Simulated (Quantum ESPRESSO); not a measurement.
**N K ELNES/XANES of InCo3N (Pm-3m) from DFT**

What does one-electron theory with a core hole give for the N K edge of InCo3N (Pm-3m)?

Calculated with Quantum ESPRESSO 7.5; X-ray absorption near-edge structure, plane-wave PAW PBEsol, one-electron final states by a Lanczos continued fraction.

## 1. Set-up

Symmetry: Pm-3m, No. 221, cubic system. Conventional cell: a = 3.827 Å, b = 3.827 Å, c = 3.827 Å, α = 90.00°, β = 90.00°, γ = 90.00°. Nearest to In lie 12 Co at 2.71 Å. Nearest to Co lie 2 N at 1.91 Å. N has 6 Co at 1.91 Å nearest. Farther neighbours and most contacts between anions are not listed.

## 2. Ground state of the crystal

A plain self-consistent run shows whether there is a gap and which moments survive; both decide the set-up of the core-hole run.

The PAW data sets are made with ld1.x, with reconstruction data.

scf.in reads:

```
&control
   calculation='scf', prefix='x', pseudo_dir='../pp', outdir='tmp', tprnfor=.true.
/
&system
   ibrav=0, nat=5, ntyp=3, nbnd=32
   ecutwfc=46, ecutrho=410
   occupations='smearing', smearing='mv', degauss=0.015
   nspin=2
   starting_magnetization(2)=0.33
/
&electrons
   conv_thr=5.0e-08, electron_maxstep=120
   mixing_beta=0.3, mixing_mode='local-TF'
/
ATOMIC_SPECIES
In 1.0 In.pbesol-dn-kjpaw.UPF
Co 1.0 Co.pbesol-n-kjpaw.UPF
N3 1.0 N.pbesol-n-kjpaw.UPF
CELL_PARAMETERS angstrom
  3.82710140 0.00000000 0.00000000
  0.00000000 3.82710140 0.00000000
  0.00000000 0.00000000 3.82710140
ATOMIC_POSITIONS crystal
In   0.00000000 0.00000000 0.00000000
Co   0.00000000 0.50000000 0.50000000
Co   0.50000000 0.00000000 0.50000000
Co   0.50000000 0.50000000 0.00000000
N3   0.50000000 0.50000000 0.50000000
K_POINTS automatic
7 7 7 0 0 0
```

Launch:

```console
> OMP_NUM_THREADS=1 mpirun --oversubscribe --bind-to none -np 4 pw.x -nk 4 -in scf.in > scf.out
```

Log:

```text
     [... banner and references ...]
using ibrav=0 with symmetry is DISCOURAGED, use correct ibrav instead

     G-vector sticks info
     --------------------

     Using Slab Decomposition

     bravais-lattice index     =            0
     lattice parameter (alat)  =       7.2322  a.u.
     unit-cell volume          =     378.2740 (a.u.)^3
     number of atoms/cell      =            5
     number of atomic types    =            3
     number of electrons       =        45.00
     number of Kohn-Sham states=           32
     kinetic-energy cutoff     =      46.0000  Ry
     charge density cutoff     =     410.0000  Ry
     scf convergence threshold =      5.0E-08
     mixing beta               =       0.3000
     number of iterations used =            8  local-TF  mixing
     Exchange-correlation= SLA  PW   PSX  PSC
                           (   1   4  10   8   0   0   0)

     celldm(1)=   7.232173  celldm(2)=   0.000000  celldm(3)=   0.000000
     celldm(4)=   0.000000  celldm(5)=   0.000000  celldm(6)=   0.000000

     crystal axes: (cart. coord. in units of alat)
               a(1) = (   1.000000   0.000000   0.000000 )
               a(2) = (   0.000000   1.000000   0.000000 )
               a(3) = (   0.000000   0.000000   1.000000 )

     reciprocal axes: (cart. coord. in units 2 pi/alat)
               b(1) = (  1.000000  0.000000  0.000000 )
               b(2) = (  0.000000  1.000000  0.000000 )
               b(3) = (  0.000000  0.000000  1.000000 )

     PseudoPot. #1 for In:     Pseudo is Projector augmented-wave + core cor, Zval = 13.0

     PseudoPot. #2 for Co:     Pseudo is Projector augmented-wave + core cor, Zval =  9.0

     ../pp/N.pbesol-n-kjpaw.UPF
     Pseudo is Projector augmented-wave + core cor, Zval =  5.0
     Shape of augmentation charge: PSQ
     Using radial grid of 1085 points,  4 beta functions with:
                l(1) =   0
                l(2) =   0
                l(3) =   1
                l(4) =   1
     Q(r) pseudized with 0 coefficients

     atomic species   valence    mass     pseudopotential
     In               13.00     1.00000     In( 1.00)
     Co                9.00     1.00000     Co( 1.00)
     N3                5.00     1.00000     N ( 1.00)

     Starting magnetic structure
     atomic species   magnetization
     In              0.000
     Co              0.330
     N3              0.000

     48 Sym. Ops., with inversion, found

   Cartesian axes

     site n.     atom                  positions (alat units)
         1        In     tau(   1) = (   0.0000000   0.0000000   0.0000000  )
         2        Co     tau(   2) = (   0.0000000   0.5000000   0.5000000  )
         3        Co     tau(   3) = (   0.5000000   0.0000000   0.5000000  )
         4        Co     tau(   4) = (   0.5000000   0.5000000   0.0000000  )
         5        N3     tau(   5) = (   0.5000000   0.5000000   0.5000000  )

     number of k points=    20  Marzari-Vanderbilt smearing, width (Ry)=  0.0150
                       cart. coord. in units 2pi/alat
        k(    1) = (   0.0000000   0.0000000   0.0000000), wk =   0.0029155
        k(    2) = (   0.0000000   0.0000000   0.1428571), wk =   0.0174927
        k(    3) = (   0.0000000   0.0000000   0.2857143), wk =   0.0174927
        k(    4) = (   0.0000000   0.0000000   0.4285714), wk =   0.0174927
        k(    5) = (   0.0000000   0.1428571   0.1428571), wk =   0.0349854
[...]
k(   18) = (   0.2857143   0.2857143   0.4285714), wk =   0.0699708
        k(   19) = (   0.2857143   0.4285714   0.4285714), wk =   0.0699708
        k(   20) = (   0.4285714   0.4285714   0.4285714), wk =   0.0233236

     Dense  grid:    52923 G-vectors     FFT dimensions: (  48,  48,  48)

     Smooth grid:    15895 G-vectors     FFT dimensions: (  32,  32,  32)

     Generating pointlists ...
[...]
total energy              =    -912.05943354 Ry
     estimated scf accuracy    <       0.00102899 Ry

     total magnetization       =     2.69 Bohr mag/cell
     absolute magnetization    =     3.03 Bohr mag/cell

[...]
total energy              =    -912.05973102 Ry
[...]
total energy              =    -912.05977067 Ry
[...]
total energy              =    -912.05978953 Ry
[...]
iteration #  9     ecut=    46.00 Ry     beta= 0.30
     Davidson diagonalization with overlap
     ethr =  6.91E-09,  avg # of iterations =  4.3

     total energy              =    -912.05979144 Ry
     estimated scf accuracy    <       0.00000075 Ry

     total magnetization       =     2.73 Bohr mag/cell
     absolute magnetization    =     3.04 Bohr mag/cell

     iteration # 10     ecut=    46.00 Ry     beta= 0.30
     Davidson diagonalization with overlap
     ethr =  1.67E-09,  avg # of iterations =  1.9

     total energy              =    -912.05979149 Ry
     estimated scf accuracy    <       0.00000014 Ry

     total magnetization       =     2.73 Bohr mag/cell
     absolute magnetization    =     3.04 Bohr mag/cell

     iteration # 11     ecut=    46.00 Ry     beta= 0.30
     Davidson diagonalization with overlap
     ethr =  3.22E-10,  avg # of iterations =  3.9

     Magnetic moment per site  (integrated on atomic sphere of radius R)
     atom   1 (R=0.292)  charge= 10.8510  magn= -0.0347
     atom   2 (R=0.206)  charge=  6.3846  magn=  0.8726
     atom   3 (R=0.206)  charge=  6.3846  magn=  0.8726
     atom   4 (R=0.206)  charge=  6.3846  magn=  0.8726
     atom   5 (R=0.206)  charge=  4.1359  magn=  0.0964

     End of self-consistent calculation

 ------ SPIN UP ------------

          k = 0.0000 0.0000 0.0000 (  1935 PWs)   bands (ev):

    -2.8131   0.1520   0.1520   0.2498   0.2498   0.2498   5.7324   9.2363
     9.2363   9.2363  11.0832  11.0832  11.0832  11.6373  11.6373  13.1425
    13.1425  13.5170  13.5170  13.5170  13.8669  13.8669  13.8669  14.2005
    16.0557  17.2078  17.2078  17.2078  20.3884  20.3884  24.2301  25.3410

          k = 0.0000 0.0000 0.1429 (  1983 PWs)   bands (ev):

    -2.7286   0.1581   0.1797   0.2472   0.2472   0.2518   5.8136   8.7810
[...]
k = 0.0000 0.0000 0.2857 (  1988 PWs)   bands (ev):

[...]
k = 0.0000 0.0000 0.4286 (  1996 PWs)   bands (ev):

[...]
k = 0.0000 0.1429 0.1429 (  1997 PWs)   bands (ev):

[...]
------ SPIN DOWN ----------

[...]
k = 0.2857 0.2857 0.4286 (  2006 PWs)   bands (ev):

[...]
k = 0.2857 0.4286 0.4286 (  1989 PWs)   bands (ev):

[...]
k = 0.4286 0.4286 0.4286 (  1974 PWs)   bands (ev):

[...]
6.9518   8.6757  11.6810  11.9258  11.9258  13.0954  13.0954  13.2611
    13.3571  13.3571  13.4572  14.4155  14.4155  15.1241  15.1988  15.1988
    16.5722  16.5722  16.6252  17.5284  21.9856  22.7327  22.7327  24.9688

     the Fermi energy is    14.7622 ev

!    total energy              =    -912.05979152 Ry
     total all-electron energy =    -20220.678579 Ry
     estimated scf accuracy    <       0.00000005 Ry
     smearing contrib. (-TS)   =       0.00186592 Ry
     internal energy E=F+TS    =    -912.06165744 Ry

     The total energy is F=E-TS. E is the sum of the following terms:
     one-electron contribution =     -17.02043174 Ry
     hartree contribution      =      67.31229346 Ry
     xc contribution           =    -148.69856339 Ry
     ewald contribution        =    -285.12700604 Ry
     one-center paw contrib.   =    -528.52794972 Ry

     total magnetization       =     2.73 Bohr mag/cell
     absolute magnetization    =     3.04 Bohr mag/cell

     convergence has been achieved in  11 iterations

     Forces acting on atoms (cartesian axes, Ry/au):

     atom    1 type  1   force =     0.00000000    0.00000000    0.00000000
     atom    2 type  2   force =     0.00000000    0.00000000    0.00000000
     atom    3 type  2   force =     0.00000000    0.00000000    0.00000000
     atom    4 type  2   force =     0.00000000    0.00000000    0.00000000
     atom    5 type  3   force =     0.00000000    0.00000000    0.00000000

     Total force =     0.000000     Total SCF correction =     0.000000

     XML data file, charge density, pseudopotentials, collected wavefunctions

=------------------------------------------------------------------------------=
   JOB DONE.
=------------------------------------------------------------------------------=
```

Wall time 18 s (4 MPI ranks of Intel Xeon 6975P-C (Granite Rapids), shared host); peak memory 0.14 GiB.

Absorbing atoms carry a label of their own (element plus a letter or digit), as the spectrum program needs them as separate species.

The mesh shows no gap, so the system is treated as a metal and the core electron is put at the Fermi level (neutral cell).

Site moments (μB): -0.03, 0.87, 0.87, 0.87, 0.10.

## 3. Spectrum without a core hole, N atom 5

This cheap baseline ignores the attraction of the hole: it shows the absorber's empty states as they are in the ground state.

The absorber has 6 Co at 1.91 Å (octahedral, site symmetry m-3m).

xspectra.in reads:

```
&input_xspectra
   calculation='xanes_dipole', edge='K'
   prefix='x', outdir='tmp', xiabs=3, xe0=14.7622
   xonly_plot=.false., x_save_file='xanes.sav'
   xniter=3000, xcheck_conv=20, xerror=0.005
   xcoordcrys=.false., xepsilon(1)=1, xepsilon(2)=0, xepsilon(3)=0
/
&plot
   xnepoint=413, xemin=-10, xemax=45, terminator=.true., cut_occ_states=.true.
   xgamma=0.4
/
&pseudos
   filecore='../N.wfc'
/
&cut_occ
   cut_desmooth=0.1, cut_stepl=0.05, cut_stepu=0.05, cut_ierror=1e-5
/
8 8 8 0 0 0
```

Launch:

```console
> OMP_NUM_THREADS=1 mpirun --oversubscribe --bind-to none -np 4 xspectra.x -nk 4 -in xspectra.in > xspectra.out
```

Log:

```text
     [... banner and references ...]
Reading input_file

     calculation: xanes_dipole

     xepsilon  [cartesian coordinates]:   1.000000   0.000000   0.000000

     xonly_plot: FALSE
        => complete calculation: Lanczos + spectrum plot

     filecore (core-wavefunction file): ../N.wfc

     main plot parameters:
        cut_occ_states: TRUE
        gamma_mode:  constant
        -> using xgamma [eV]:  0.40
        xemin [eV]: -10.00
        xemax [eV]:  45.00
        xnepoint:  413
        xe0 [eV]:  14.762200 (energy zero read in input file)

[...]
->  xanes.sav
     x_save_file version:  2

     ... End STEP 1 ...

     ... Begin STEP 2 ...

     The spectrum is calculated using the following parameters:
        xe0 [eV]:   14.7622
        the occupied states are elimintate from the spectrum
        xemin [eV]: -10.00
        xemax [eV]:  45.00
        xnepoint:  413
        constant broadening parameter [eV]:    0.400
        Core level energy [eV]:  -409.9
         (from electron binding energy of neutral atoms in X-ray data booklet)

     Cross-section successfully written in xanes.dat

     ... End STEP 2 ...

                                END JOB XSpectra

Note: The following floating-point exceptions are signalling: IEEE_DENORMAL
```

Wall time 50 s (4 MPI ranks); peak memory 0.14 GiB.

The N K spectrum, N atom 5, no core hole (energy from the energy zero of the input (xe0, at the border of filled and empty states); intensity scaled to a mean of 1 over the first 20 eV; the points at xe0, where the cut of filled states can leave a spike, are interpolated):

```csv
E (eV),intensity
-2.0,0.08
-1.0,0.17
0.0,0.70
1.0,1.42
2.0,1.67
3.0,2.01
4.0,1.08
5.0,0.78
6.0,0.79
7.0,1.19
8.0,1.43
9.0,0.55
10.0,0.51
11.0,0.56
12.0,0.63
13.0,0.75
14.0,1.04
15.0,1.49
16.0,1.23
17.0,0.72
18.0,0.58
19.0,0.59
20.0,0.66
21.0,0.51
22.0,0.53
23.0,0.66
24.0,0.50
25.0,0.36
26.0,0.47
27.0,0.62
28.0,0.79
29.0,0.82
30.0,0.71
31.0,0.49
32.0,0.58
```

Main maxima below 24 eV (height): 2.8 eV (2.10), 5.4 eV (0.85), 7.6 eV (1.68), 14.8 eV (1.57), 19.9 eV (0.67) and 22.6 eV (0.72). A K edge sees empty p states; the first features are N p mixed into the empty d states of the Co neighbours, and the broad ones above probably into the cations' higher empty bands.

## 4. Another broadening

The final state's lifetime shortens with energy, so measured features broaden above the edge; the saved Lanczos coefficients are redrawn with a width that grows.

xspectra_plot.in reads:

```
&input_xspectra
   calculation='xanes_dipole', edge='K'
   prefix='x', outdir='tmp', xiabs=3, xe0=14.7622
   xonly_plot=.true., x_save_file='xanes.sav'
   xniter=3000, xcheck_conv=20, xerror=0.005
   xcoordcrys=.false., xepsilon(1)=1, xepsilon(2)=0, xepsilon(3)=0
/
&plot
   xnepoint=413, xemin=-10, xemax=45, terminator=.true., cut_occ_states=.true.
   gamma_mode='variable', gamma_energy(1)=4, gamma_energy(2)=25, gamma_value(1)=0.3, gamma_value(2)=2.5
/
&pseudos
   filecore='../N.wfc'
/
&cut_occ
   cut_desmooth=0.1, cut_stepl=0.05, cut_stepu=0.05, cut_ierror=1e-5
/
8 8 8 0 0 0
```

Launch:

```console
> OMP_NUM_THREADS=1 xspectra.x -in xspectra_plot.in > xspectra_plot.out
```

Log:

```text
     [... banner and references ...]
Reading input_file
     -------------------------------------------------------------------------

     calculation: xanes_dipole

     xonly_plot: TRUE
        => only the spectrum plot

     main plot parameters:
        cut_occ_states: TRUE
        gamma_mode:  variable
        -> first, constant up to point ( 4.00, 0.30) [eV]
        -> then, linear up to point (25.00, 2.50) [eV]
        -> finally, constant up to xemax
        xemin [eV]: -10.00
        xemax [eV]:  45.00
        xnepoint:  413
[...]
xemin [eV]: -10.00
        xemax [eV]:  45.00
        xnepoint:  413
        energy-dependent broadening parameter:
         -> first, constant up to point ( 4.00, 0.30) [eV]
         -> then, linear up to point (25.00, 2.50) [eV]
         -> finally, constant up to xemax
        Core level energy [eV]:  -409.9
         (from electron binding energy of neutral atoms in X-ray data booklet)

     Cross-section successfully written in xanes.dat

     -------------------------------------------------------------------------
                                END JOB XSpectra
     -------------------------------------------------------------------------
[key lines of the parts left out:]
Fermi level [eV]:  15.1241
```

Elapsed: 7.6 s, on 1 MPI rank; peak memory 0.11 GiB.

With a Lorentzian half width 0.3 eV up to 4 eV, rising linearly to 2.5 eV at 25 eV, the maxima are 2.8 eV (2.30), 7.6 eV (1.37) and 15.0 eV (1.07).

## 5. Reference energy of the supercell

The photon energy needs a difference of total energies, so the cell and mesh of the coming hole run are first run without a hole.

scf.in reads:

```
&control
   calculation='scf', prefix='x', pseudo_dir='../pp', outdir='tmp', tprnfor=.true.
/
&system
   ibrav=0, nat=10, ntyp=3, nbnd=64
   ecutwfc=46, ecutrho=410
   occupations='smearing', smearing='mv', degauss=0.015
   nspin=2
   starting_magnetization(2)=0.33
/
&electrons
   conv_thr=1.0e-07, electron_maxstep=120
   mixing_beta=0.3, mixing_mode='local-TF'
/
ATOMIC_SPECIES
In 1.0 In.pbesol-dn-kjpaw.UPF
Co 1.0 Co.pbesol-n-kjpaw.UPF
N 1.0 N.pbesol-n-kjpaw.UPF
CELL_PARAMETERS angstrom
  3.82710140 0.00000000 3.82710140
  0.00000000 3.82710140 3.82710140
  -3.82710140 0.00000000 3.82710140
ATOMIC_POSITIONS crystal
In   0.00000000 0.00000000 0.00000000
In   0.50000000 0.00000000 0.50000000
Co   0.00000000 0.50000000 0.00000000
Co   0.50000000 0.50000000 0.50000000
Co   0.50000000 0.00000000 0.00000000
Co   0.00000000 0.00000000 0.50000000
Co   0.00000000 0.50000000 0.50000000
Co   0.50000000 0.50000000 0.00000000
N    0.25000000 0.50000000 0.75000000
N    0.75000000 0.50000000 0.25000000
K_POINTS automatic
7 7 7 0 0 0
```

Launch:

```console
> OMP_NUM_THREADS=1 mpirun --oversubscribe --bind-to none -np 4 pw.x -nk 4 -in scf.in > scf.out
```

Log:

```text
     [... banner and references ...]
[banner, memory and clock lines left out]
Found identity + ( -0.5000  0.0000 -0.5000) symmetry
     This is a supercell, fractional translations are disabled
     using ibrav=0 with symmetry is DISCOURAGED, use correct ibrav instead

     G-vector sticks info

     bravais-lattice index     =            0
     lattice parameter (alat)  =      10.2278  a.u.
[...]
atom    9 type  3   force =    -0.00000000    0.00000000   -0.00000000
     atom   10 type  3   force =    -0.00000000    0.00000000   -0.00000000

     Total force =     0.000000     Total SCF correction =     0.000000

     XML data file, charge density, pseudopotentials, collected wavefunctions

Note: The following floating-point exceptions are signalling: IEEE_DENORMAL
Note: The following floating-point exceptions are signalling: IEEE_DENORMAL
[key lines of the parts left out:]
!    total energy              =   -1824.11952468 Ry
total magnetization       =     5.41 Bohr mag/cell
the Fermi energy is    14.7654 ev
convergence has been achieved in  11 iterations
```

Elapsed: 56 s, on 4 MPI ranks; peak memory 0.3 GiB; 3.7 min of CPU time.

Reference energy: -550232.694 eV with the cores included.

(Continued in part 2 of 3.)

[Banner, clock and machine lines of the logs are left out without a mark of their own.]

[Logs are printed without paths, hosts, clocks, repeated set-up lines and the standing remarks that a program may print on its own settings, such as how far it seeks lower states.]

[Hosts, paths, dates, database ids (printed as entryN), source tags and the programs' standing remarks are cut or masked in the printed files.]

[Lists of maxima count a maximum above −3 eV only where it reaches 4 % of the highest in the window and stands out from its surroundings by 2 % of it (1.5 % where it reaches 55 %); shoulders and weaker maxima are passed over, and of the rest the first, up to two pre-edge ones and the few strongest are named.]
